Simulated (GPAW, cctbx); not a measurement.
# ZnAg: deformation density and structure factors from DFT

Aim: compute the bonding part of the density of ZnAg, find which reflections carry it, and see how it biases an ordinary refinement.

The structure was built from the caesium chloride structure type, with a starting volume within about 10 % of a database entry's, and then relaxed; it need not be the stable form. All numbers below are calculated.

**1. Relax the structure**

The density hangs on the geometry, so cell and atoms are relaxed first, with the symmetry held. The cutoff is set higher than for the density because stress converges slowly with plane waves.

Settings: GPAW 26.7.0, PBE, 570 eV, 6×6×6 k-points, Fermi–Dirac width 0.1 eV, BFGS to 0.03 eV/Å.

```text
cell
1.0
     3.189353164    0.000000000    0.000000000
     0.000000000    3.189353164    0.000000000
     0.000000000    0.000000000    3.189353164
Zn Ag
1 1
Direct
0.000000000 0.000000000 0.000000000
0.500000000 0.500000000 0.500000000
```

```console
$ OMP_NUM_THREADS=1 mpirun -n 4 gpaw python run.py > gpaw.log
```

```text
BFGS:    0       -4.104433        0.023337
cell  3.1894 3.1894 3.1894  90.00 90.00 90.00
volume 32.442 A^3, largest force 0.000 eV/A, largest stress 0.23 GPa
```

The starting cell already met the threshold. After 0 steps the volume has changed by 0.0 % and the energy by 0.000 eV; the largest stress left is 0.23 GPa. It took 4.8 s on 4 cores of Arm Neoverse V2 (shared host), peak memory 0.63 GiB.

Relaxed structure: Pm-3m (no. 221), a = 3.1894 Å, b = 3.1894 Å, c = 3.1894 Å, α = 90.00°, β = 90.00°, γ = 90.00°.

| atom | mult. | x | y | z |
| --- | --- | --- | --- | --- |
| Ag1 | 1 | 1/2 | 1/2 | 1/2 |
| Zn1 | 1 | 0 | 0 | 0 |

**2. Density and charge transfer**

X-rays see the whole electron density, so the PAW density is rebuilt with its core regions. Subtracting spherical free atoms from the same code cancels the cores and leaves the deformation density Δρ, the part due to bonding.

Settings: PBE, 450 eV, 7×7×7 k-points, Fermi–Dirac width 0.1 eV; primitive cell of 2 atoms.

```console
$ OMP_NUM_THREADS=1 mpirun -n 4 gpaw python run.py > gpaw.log
```

```text
|iter:   1|       0s |   -4.535509 | +0.01 |       |
|iter:   2|       0s |   -4.441734 | -1.70 | -1.32 |
|iter:   3|       0s |   -4.154673 | -1.82 | -1.36 |
...
|iter:   7|       1s |   -4.150386c| -5.99 | -3.89 |
|iter:   8|       1s |   -4.150388c| -6.65 | -4.25c|
|iter:   9|       1s |   -4.150388c| -7.52c| -4.79c|
```

```text
grid (32, 32, 32)  electrons 77.000  moved by bonding 0.429 e
deformation density beyond 0.5 A of the nuclei: max 0.029, min -0.119 e/A^3
atom        x       y       z   Voronoi charge  moment
Ag1    0.5000  0.5000  0.5000      0.002       0.00
Zn2    0.0000  0.0000  0.0000     -0.002       0.00
mean inner potential of superposed free atoms 21.196 V
total magnetic moment 0.000 muB
```

Deformation density in a plane through the shortest contact of the Ag atom at the origin, in 0.01 e/Å³ (clipped at ±99); x from -1.6 to 4.4 Å, y from 2.4 down to -2.4 Å:

```text
  .  -8   0   2  -2  -5   .   .  -6   0   2  -4 -10   .   .  -8
 -5  -5   2   2   0  -5  -6  -5  -4   1   2   0  -7 -10  -5  -4
 -1   1   3   3   2   1  -1  -2   0   2   3   2   1  -1  -1   1
  3   3   3   2   2   2   2   2   2   2   1   1   2   2   3   3
  2   3   1  -4  -7  -5   1   2   2  -1  -4  -5  -3   0   2   2
  1   2  -5  -4   . -10  -5   2   1  -4  -4   .  -5  -4   2   2
  1   2  -7   .   .   .  -7   2   1  -5   .   .   .  -5   1   2
  1   2  -5 -10   .  -3  -5   2   2  -4  -5   .  -5  -4   2   2
  2   3   1  -5  -7  -5   0   3   2   0  -4  -5  -4   0   2   2
  2   2   2   2   2   2   2   3   3   2   2   1   1   2   2   2
  0  -1  -1   1   2   3   3   1  -1  -1   1   2   3   2   0  -2
 -4  -6  -6  -5   0   2   2  -4  -5 -10  -7   1   2   1  -4  -5
 -6   .   .  -5  -3   2   0  -8   .   . -10  -3   2  -1  -6   .
```

Atoms in or within 0.15 Å of the plane: Ag (0.0, 0.0), Zn (2.8, 0.0) Å. Dots mark points within about 0.45 Å of a nucleus; large values next to them are atomic features.

Hardly any net charge crosses the Voronoi midplanes, which need not mean no transfer: free-atom tails already reach into the neighbours' cells. Along the shortest contact from the Ag atom at the map's origin, Ag–Zn at 2.76 Å, Δρ is +0.02 e/Å³ at the midpoint: little piles up between the atoms, as is usual in a metallic crystal, which this run finds. At the midpoints of other shortest contacts it is +0.03 (Ag–Ag, 3.19 Å) and +0.02 (Zn–Zn, 3.19 Å) e/Å³. Point values carry grid noise of about 0.01 e/Å³. The run needed 9 iterations, 4.5 s.

**3. Structure factors**

The Fourier components of Δρ, added to those of the free atoms, give the static X-ray structure factors; the Mott–Bethe relation turns them into the Fourier components V of the potential that fast electrons feel.

```text
static structure factors of the conventional cell: F in electrons, V (Mott-Bethe) in volts
   h  k  l      d  |F| table  |F| free   |F| DFT   change   |V| free  |V| DFT  change %
   0  1  0  3.1894    14.892    14.852    14.824   -0.028     3.087    3.127      1.3
   0  1  1  2.2552    60.348    60.173    59.920   -0.253    12.091   12.273      1.5
   1  1  1  1.8414    12.240    12.330    12.289   -0.041     2.237    2.257      0.9
   0  2  0  1.5947    51.972    51.813    51.783   -0.030     9.049    9.060      0.1
   0  2  1  1.4263    10.881    10.987    10.978   -0.009     1.728    1.731      0.2
   1  2  1  1.3021    46.300    46.229    46.291    0.062     7.370    7.355     -0.2
   0  2  2  1.1276    42.146    42.139    42.207    0.067     6.262    6.250     -0.2
   1  2  2  1.0631     9.755     9.834     9.837    0.004     1.144    1.144     -0.1
   0  3  0  1.0631     9.755     9.834     9.849    0.016     1.144    1.142     -0.2
   0  3  1  1.0086    38.970    38.996    39.046    0.050     5.462    5.454     -0.1
   1  3  1  0.9616     9.535     9.596     9.605    0.009     0.967    0.966     -0.1
   2  2  2  0.9207    36.464    36.499    36.517    0.018     4.850    4.848     -0.0
```

The largest X-ray change is -0.25 e on 011, 0.4 % of |F|. For electrons V goes as (Z − F)/g², so a change of F counts against Z − F, which is small at low angle and wherever the atoms' terms cancel: |V| of 011 moves by +1.5 % (12.09 to 12.27 V) against -0.4 % in |F|. The tabulated Hartree–Fock atoms differ from the free DFT atoms by up to 0.17 e, so the choice of reference atom matters too.

**4. Which functional?**

The same geometry is run with other functionals, to see whether the bonding signal is larger than the spread between approximations. Free atoms are LDA for LDA and PBE otherwise; meta-GGAs and hybrids keep PBE cores. Any other changed setting is in the row's label.

```
                    run  ΔF 011 (e)  ΔF 022 (e)  ΔF 121 (e)  q(Zn) (e)  moved (e)   time
                    PBE      -0.253      +0.067      +0.062     -0.002      0.429  4.5 s
                    LDA      -0.253      +0.062      +0.052     +0.001      0.420  4.3 s
                   RPBE      -0.244      +0.069      +0.069     +0.002      0.426  4.7 s
                 r2SCAN      -0.219      +0.082      +0.084     +0.005      0.418  7.5 s
             PBE 300 eV      -0.261      +0.084      +0.071     -0.003      0.456  4.1 s
             PBE 650 eV      -0.253      +0.067      +0.062     -0.002      0.431  5.7 s
              PBE 3×3×3      -0.260      +0.069      +0.064     -0.010      0.445  4.1 s
PBE width 1.2 (unsound)      -0.270      +0.068      +0.057     -0.039      0.447  4.8 s
```

At the base's settings ΔF(011) spans -0.253 to -0.219 e, a spread of 13 % of the PBE value; over the three listed reflections the spread is at most 52 %, so the sign holds and the size hangs on the functional. The run marked unsound (smearing far too wide) misses ΔF(011) by 0.017 e. Times are from shared hosts.

**5. Refining ordinary atoms against data with bonding**

Routine crystallography fits spherical atoms. To see the bias, intensities are simulated from tabulated atoms plus the DFT change ΔF, so that bonding alone can misfit (1502 reflections of the full sphere, merged to the counts below, to 0.45 Å, 0.5 % proportional noise plus counting noise, assumed isotropic U as listed, Δρ smeared by the mean U) and refined with cctbx over different ranges.

```
                    range  data      R1  GooF  U Ag1 (true 0.0072)  U Zn1 (true 0.0085)  largest shift (Å)  Δρ max, min (e/Å³)
                 all data    60  0.0020  1.25               0.0072               0.0085             0.0000         0.28, -0.16
 low resolution, d > 0.84    14  0.0017  1.59               0.0071               0.0084             0.0000         0.07, -0.08
     high order, d < 0.75    41  0.0019  0.94               0.0073               0.0086             0.0000         0.16, -0.09
occupancies free, d > 0.7    21  0.0019  1.66               0.0072               0.0084             0.0000         0.10, -0.12
```

With all data GooF is 1.25, diluted by the many high-angle data; the misfit shows at low resolution; the top residual peak lies 1.59 Å from Zn and 1.59 Å from Zn, between them. No U is off by more than 3 s.u. at low resolution. Symmetry fixes every coordinate, so the shifts are zero by construction. With Ag1 held at 1 and the scale free, the other occupancies refine to Zn1 1.000(0.002), within three s.u. of full.

**6. Answer**

Bonding moves 0.43 e in the primitive cell of ZnAg and changes the structure factors of the conventional cell in the table above by at most 0.25 e (011, 0.4 %). The shortest bond, Ag–Zn, has Δρ = +0.02 e/Å³ at its midpoint, with no localised bond charge. At the base's settings ΔF(011) spans -0.253 to -0.219 e, a spread of 13 % of the PBE value; over the three listed reflections the spread is at most 52 %, so the sign holds and the size hangs on the functional. With all data GooF is 1.25, diluted by the many high-angle data. Limits: static density, frozen cores, no spin–orbit coupling.

[Outputs are excerpts: Python notices, other lines and further rows are left out; steps that failed or that the build refused (PBEsol, TPSS) are not shown.]

[Logs are printed without paths, hosts, clocks, repeated set-up lines and the standing remarks that a program may print on its own settings, such as how far it seeks lower states.]
